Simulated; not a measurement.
**Lattice dynamics of KCl(001) slab, 2 layers**

How does KCl(001) slab, 2 layers vibrate, and is this structure a minimum?

Main program and level: unnamed code; DFT PBE, scalar-relativistic, plane waves, PAW.

Report form: the programs' logs are mostly left out.

## 1. The starting structure

The cell holds 4 atoms: 2 Cl and 2 K. Its edges and angles: a = 4.448 Å, b = 4.448 Å, c = 16.145 Å, α = 90.0°, β = 90.0°, γ = 90.0°. Vacuum lies along c.

## 2. Relaxation

Harmonic phonons are second derivatives at a point where the forces vanish, and they are wanted at zero stress, so atoms and cell are relaxed first.

The program solves this slab on a cell height of its own, 30.1 Å, in place of the one typed.

Contents of input.yaml:

```yaml
crystal:
  lattice:
    - [3.145, 3.145, 0.0]
    - [-3.145, 3.145, 0.0]
    - [0.0, 0.0, 16.145]
  atoms:
    - { symbol: Cl, position: [0.5, 0.5, 0.402601] }
    - { symbol: Cl, position: [0.0, 0.0, 0.597399] }
    - { symbol: K, position: [0.0, 0.0, 0.402601] }
    - { symbol: K, position: [0.5, 0.5, 0.597399] }
  periodic: [true, true, false]
kpoints:
  mp_grid: { grid: [4, 4, 1] }
hamiltonian:
  xc: pbe
scf:
  occupations: { method: gaussian, width: 0.02 }
output:
  forces: true
  stress: true
  eigenvalues: true
relax:
  adjacent_minimum: "off"
  f_tol: 0.005
  max_steps: 80
  cell: { stress_2d_tol: 0.02 }
```

Command:

```sh
> dft run input.yaml --threads 8 --pin off --max-ram 14336MiB --backend cpu --events-out ev --progress --plain --runs-dir out
```

It took 2.6 s on 8 threads of AMD EPYC 9R45 (Zen 5), shared host; peak memory 0.9 GiB; 15 s of CPU time.

Step by step:

```csv
step,energy less that of the first step (eV),largest force component (eV/Å),volume (Å³)
1,0.0000,0.0601,595.24
2,-0.0034,0.0207,593.37
3,-0.0039,0.0054,591.96
4,-0.0042,0.0001,589.62
5*,-0.0042,0.0001,589.62
```

Relaxation steps marked * repeat the geometry before them on a plane-wave basis chosen anew for their cell, so energy and pressure can jump there.

Forces are held to the 16 operations that the run works with; a distortion that breaks them can't arise in this run.

```csv
cell as run,before,after,change
a (Å),4.448,4.427,-0.5 %
b (Å),4.448,4.427,-0.5 %
```

The atoms that moved most (Å, along periodic axes as changes of fractional coordinates times the final cell, across vacuum about the mean position):

```csv
atom,dx,dy,dz,length
Cl1,0.000,0.000,-0.042,0.042
Cl2,0.000,0.000,0.042,0.042
K3,0.000,0.000,0.019,0.019
K4,0.000,0.000,-0.019,0.019
```

The relaxed structure:

```xyz
4
Lattice="3.1301 3.1301 0.0000 -3.1301 3.1301 0.0000 0.0000 0.0000 30.0900" Properties=species:S:1:pos:R:3
Cl    0.0000    3.1301    6.4584
Cl    0.0000    0.0000    9.6866
K     0.0000    0.0000    6.5188
K     0.0000    3.1301    9.6262
```

A gap read on the k-mesh alone can miss the band edges.

Numbers from this step:

| Property | Result |
| --- | --- |
| gap on the k-mesh | 4.957 eV |
| direct gap on mesh | 4.957 eV |
| area per atom | 4.899 Å² |

The relaxation ends with a largest force component of 1.5e-4 eV/Å.

## 3. Tight relaxation

Phonons need a cell at rest on their own settings, so the relaxation is repeated with tight tolerances on forces and stress, using the mesh and the filling of the phonon run that follows.

Contents of input.yaml:

```yaml
crystal:
  lattice:
    - [3.1301188601, 3.1301188601, 0.0]
    - [-3.1301188601, 3.1301188601, 0.0]
    - [0.0, 0.0, 30.09002742]
  atoms:
    - { symbol: Cl, position: [0.5, 0.5, 0.2146362417] }
    - { symbol: Cl, position: [0.0, 0.0, 0.321920265] }
    - { symbol: K, position: [0.0, 0.0, 0.2166446304] }
    - { symbol: K, position: [0.5, 0.5, 0.3199118764] }
  periodic: [true, true, false]
kpoints:
  mp_grid: { grid: [4, 4, 1] }
hamiltonian:
  xc: pbe
scf:
  occupations: { method: fixed }
output:
  forces: true
  stress: true
  eigenvalues: true
relax:
  adjacent_minimum: "off"
  f_tol: 0.001
  max_steps: 60
  cell: { stress_2d_tol: 0.002 }
```

It took 2.6 s on 8 threads; peak memory 0.9 GiB.

Little changed from the start: no atom moved by 0.005 Å and no cell edge by 0.1 %.

Numbers from this step:

- gap on the k-mesh: 4.959 eV
- direct gap on mesh: 4.959 eV
- area per atom: 4.894 Å²

The largest force component left is 0.20 meV/Å, within the tolerances set.

## 4. Modes at Γ

The zone centre comes first: it holds the modes that light can see, as far as symmetry allows. The response to a homogeneous field gives the Born charges and the dielectric tensor.

Contents of input.yaml:

```yaml
crystal:
  lattice:
    - [3.128737241, 3.128737241, 0.0]
    - [-3.128737241, 3.128737241, 0.0]
    - [0.0, 0.0, 30.09002742]
  atoms:
    - { symbol: Cl, position: [0.5, 0.5, 0.2146269265] }
    - { symbol: Cl, position: [0.0, 0.0, 0.3219295803] }
    - { symbol: K, position: [0.0, 0.0, 0.216636238] }
    - { symbol: K, position: [0.5, 0.5, 0.3199202687] }
  periodic: [true, true, false]
kpoints:
  mp_grid: { grid: [4, 4, 1] }
hamiltonian:
  xc: pbe
scf:
  occupations: { method: fixed }
output:
  eigenvalues: true
phonons:
  method: dfpt
  dielectric: true
```

Run time: 15 s. Hardware: 8 threads; peak memory 1.4 GiB.

This step gave:

```yaml
sum_rule_residual_before_enforcement: 2.10e-4 eV/Å²
miss_of_the_charge_sum_rule: 0.001293 e
estimated_error_of_the_dielectric_tensor: 0.001251
estimated_error_of_the_born_charges: 0.01039 e
point_group: 4/mmm
highest_optical_mode_at_the_zone_centre_no_lo_to_term: 161.5 cm⁻¹
lowest_optical_zone_centre_mode: 46.39 cm⁻¹
largest_born_charge_third_of_the_trace: -0.9398 e
```

Without the LO-TO term. Patterns of degenerate modes are one choice out of their space. Modes at Γ, with each element's share of the kinetic energy:

```csv
mode,frequency (cm⁻¹),symmetry,Cl %,K %
1,0.0,acoustic,48,52
2,0.0,acoustic,48,52
3,0.0,acoustic,48,52
4,46.4,Eg,47,53
5,46.4,Eg,47,53
6,102.5,A1g,14,86
7,107.9,A1g,86,14
8,143.5,Eu,52,48
9,143.5,Eu,52,48
10,145.2,Eg,53,47
11,145.2,Eg,53,47
12,161.5,A2u,52,48
```

Displacements in mode 5 (46.4 cm⁻¹), the largest set to 1:
```
Cl1  0.00 -0.99  0.00
Cl2  0.00  0.99  0.00
K3   0.00 -1.00  0.00
K4   0.00  1.00  0.00
```

Displacements in mode 9 (143.5 cm⁻¹), the largest set to 1:
```
Cl1 -0.01  1.00  0.00
Cl2 -0.01  1.00  0.00
K3   0.01 -0.91  0.00
K4   0.01 -0.91  0.00
```

High-frequency dielectric tensor, averaged over the cell of height 30.1 Å or as lengthened by the program, vacuum included. Tensor:

```csv
,x,y,z
x,1.291,0,0
y,0,1.291,0
z,0,0,1.126
```

Born charge (rows field, columns displacement) (e), principal values of the symmetric part by kind of site:

```csv
atom,atoms with these values,low,middle,high,mean
Cl1,2,-1.17,-1.17,-0.47,-0.94
K3,2,0.47,1.17,1.17,0.94
```

In full for Cl1:

```
-1.17  0.00  0.00
 0.00 -1.17  0.00
 0.00  0.00 -0.47
```

Transverse modes. Lines of the infrared spectrum (strongest = 100):

```csv
position (cm⁻¹),label,relative intensity
46,Eg,0.0
102,A1g,0.0
108,A1g,0.0
144,Eu,100
145,Eg,0.0
162,A2u,8.2
```

Before it was imposed, the acoustic sum rule was missed by 2.1e-4 eV/Å² and the charge sum rule by 0.0013 e. Small misses are needed for a sound result but don't prove that mesh and cutoff are converged. The lowest optical mode is real, 46.4 cm⁻¹.

## 5. Response at finite wavevector

Stability and thermal properties need the whole zone. Linear response on a 2×2×1 q mesh gives force constants as far as a supercell of that size would, and the tensors from the zone-centre run are typed in so that the long-range dipole term is interpolated apart.

input.yaml, the sections that differ from step 4:

```yaml
phonons:
  method: dfpt
  qmesh: [2, 2, 1]
  temperatures: { t_max: 1000, t_step: 50 }
  qpath:
    path: [[0.0, 0.0, 0.0], [0.0, 0.5, 0.0], [0.5, 0.5, 0.0], [0.0, 0.0, 0.0]]
    npoints: 10
  isolated: true
  non_analytic_term:
    high_frequency_dielectric_tensor: [[1.2907, 0.0, 0.0], [0.0, 1.2907, 0.0], [0.0, 0.0, 1.1263]]
    born_effective_charges:
      - { species: Cl, tensor: [[-1.1728, 0.0, 0.0], [0.0, -1.1728, 0.0], [0.0, 0.0, -0.4737]] }
      - { species: Cl, tensor: [[-1.1728, 0.0, 0.0], [0.0, -1.1728, 0.0], [0.0, 0.0, -0.4737]] }
      - { species: K, tensor: [[1.1728, 0.0, 0.0], [0.0, 1.1728, 0.0], [0.0, 0.0, 0.4737]] }
      - { species: K, tensor: [[1.1728, 0.0, 0.0], [0.0, 1.1728, 0.0], [0.0, 0.0, 0.4737]] }
    source: "zone-centre run at this cell"
# crystal, kpoints, hamiltonian, scf, output: as in step 4
```

It took 23 s on 8 threads; peak memory 1.9 GiB; 2.4 min of CPU time.

Numbers from this step:

| Property | Result |
| --- | --- |
| sum-rule residual before enforcement | 9.03e-5 eV/Å² |
| lowest frequency on the path | -7.790 cm⁻¹ |
| highest frequency on the path or at a solved wavevector | 178.8 cm⁻¹ |
| lowest mode on the q mesh (acoustic modes at Γ apart) | 46.02 cm⁻¹ |

Frequencies (cm⁻¹) solved at each irreducible wavevector; negative means imaginary. Frequencies by wavevector, by row:

```csv
q in reciprocal lattice units,star,mode 1,mode 2,mode 3,mode 4,mode 10,mode 11,mode 12
0 0 0,1,0,0,0,46.4,145.2,145.2,161.5
0 -0.5 0,2,56.9,56.9,99.3,99.3,140.3,155.5,155.5
-0.5 -0.5 0,1,46,46,71.6,71.6,149.8,152.5,152.5
```

Interpolated from a 2×2×1 q mesh, rough between the solved points, with the LO-TO term (at Γ the limit along the path; where Γ stands inside the path, tables give the limit on arrival). The phonon branches at the labelled points (cm⁻¹):

```csv
point,branch 1,branch 2,branch 3,branch 4,branch 9,branch 10,branch 11,branch 12
Γ,0,0,0,46,144,145,145,162
halfway,20,56,70,74,134,135,154,173
X,57,57,99,99,140,140,156,156
halfway,51,51,84,84,146,146,150,150
M,46,46,72,72,150,150,152,152
halfway,28,60,77,89,130,139,152,153
Γ,0,0,0,46,144,145,145,162
```

The phonon density of states has structure finer than the step of the table below, so its rows give means over 10 cm⁻¹, whole bins alone (the curve runs from -9 to 179 cm⁻¹). Peaks (cm⁻¹: height): 77.0: 0.0959, 99.0: 0.169, 111.0: 0.124, 121.0: 0.120, 145.0: 0.138, 151.0: 0.276.

Tetrahedra on a 14×14×1 mesh, mean over bins of 2 cm-1. Interpolated from a 2×2×1 q mesh, rough between the solved points. Table of phonon density of states by wavenumber; means over each step:

wavenumber (cm⁻¹), phonon density of states (1/cm⁻¹/cell) and a bar:
```
        0      0.007 
       10      0.007 
       20      0.016 ##
       30      0.024 ###
       40      0.038 ######
       50      0.054 #########
       60      0.054 #########
       70      0.073 ############
       80      0.071 ############
       90      0.096 ################
      100      0.145 #########################
      110      0.100 #################
      120      0.092 ################
      130      0.070 ###########
      140      0.110 ###################
      150      0.172 ##############################
      160      0.040 ######
      170      0.021 ###
```

The partial phonon density of states has structure finer than the step of the table below, so its rows give means over 5 cm⁻¹, whole bins alone (the curve runs from -20 to 176 cm⁻¹). Peaks (cm⁻¹: height): Cl 38.0: 0.0272, 102.2: 0.0767, 113.3: 0.0636, 151.6: 0.132; K 38.0: 0.0297, 81.2: 0.0595, 99.8: 0.0976, 113.3: 0.0481, 122.0: 0.0510, 151.6: 0.110.

Phonopy on the run's constants, 13x13x1 mesh, Gaussian sigma 2.0 cm-1. Interpolated from a 2×2×1 q mesh, rough between the solved points. The partial phonon density of states by wavenumber; means over each step; values in 1/cm⁻¹/cell:

```csv
wavenumber (cm⁻¹),Cl,K
-15,3.4e-4,3.8e-4
-10,0.00530,0.00588
-5,0.00556,0.00616
0,0.00153,0.00169
5,0.00144,0.00159
10,0.00243,0.00268
15,0.00843,0.00931
20,0.00627,0.00692
25,0.0119,0.0131
30,0.00901,0.00985
35,0.0153,0.0169
40,0.0188,0.0204
45,0.0188,0.0203
50,0.0282,0.0311
55,0.0235,0.0265
60,0.0219,0.0248
65,0.0260,0.0307
70,0.0335,0.0412
75,0.0326,0.0415
80,0.0346,0.0527
85,0.0380,0.0388
90,0.0480,0.0517
95,0.0430,0.0616
100,0.0638,0.0895
105,0.0637,0.0580
110,0.0484,0.0389
115,0.0480,0.0404
120,0.0391,0.0396
125,0.0493,0.0366
130,0.0479,0.0316
135,0.0506,0.0413
140,0.0623,0.0541
145,0.0673,0.0604
150,0.113,0.0943
155,0.0841,0.0734
160,0.0261,0.0240
165,0.00192,0.00178
170,3.6e-6,3.4e-6
```

Symmetry leaves 3 wavevectors to solve. The lowest mode among them, the acoustic zeros apart, lies at q = (-0.5, -0.5, 0) and is real, 46.0 cm⁻¹. Between them the interpolated path dips to 8i cm⁻¹.

## 6. Results

| Property | Result |
| --- | --- |
| space group after relaxation (within 0.01 Å) | P4/nmm |
| area per atom | 4.89 Å² |
| gap on the k-mesh | 4.96 eV |
| highest optical mode at the zone centre (no LO-TO term) | 161 cm⁻¹ |
| lowest optical zone-centre mode | 46.4 cm⁻¹ |
| largest Born charge (third of the trace) | -0.940 e |
| lowest mode on the q mesh (acoustic modes at Γ apart) | 46.0 cm⁻¹ |
| highest frequency on the path or at a solved wavevector | 179 cm⁻¹ |
| imaginary modes on the 2×2×1 q mesh | none |

No mode is imaginary at the 3 irreducible wavevectors solved, but between them the interpolated path dips to 7.8i cm⁻¹, so stability is not settled. Without the field, the optical modes at Γ span 46 to 161 cm⁻¹. The strongest infrared line is at 144 cm⁻¹. The q mesh stands for a supercell only 8.8 Å across, so branches between the solved wavevectors are rough. In a sheet or slab the interpolated bending branch near Γ is rough, since the rotational sum rule isn't imposed. Dielectric tensors refer to the cell with its vacuum. The starting cell was built on a prototype and not taken from a measurement. These are harmonic frequencies at zero temperature: anharmonic shifts, linewidths and thermal expansion are left out.

[Logs are printed without paths, hosts, clocks, repeated set-up lines and the standing remarks that a program may print on its own settings, such as how far it seeks lower states.]

[Hosts, paths, dates, database ids (printed as entryN), source tags and the programs' standing remarks are cut or masked in the printed files.]
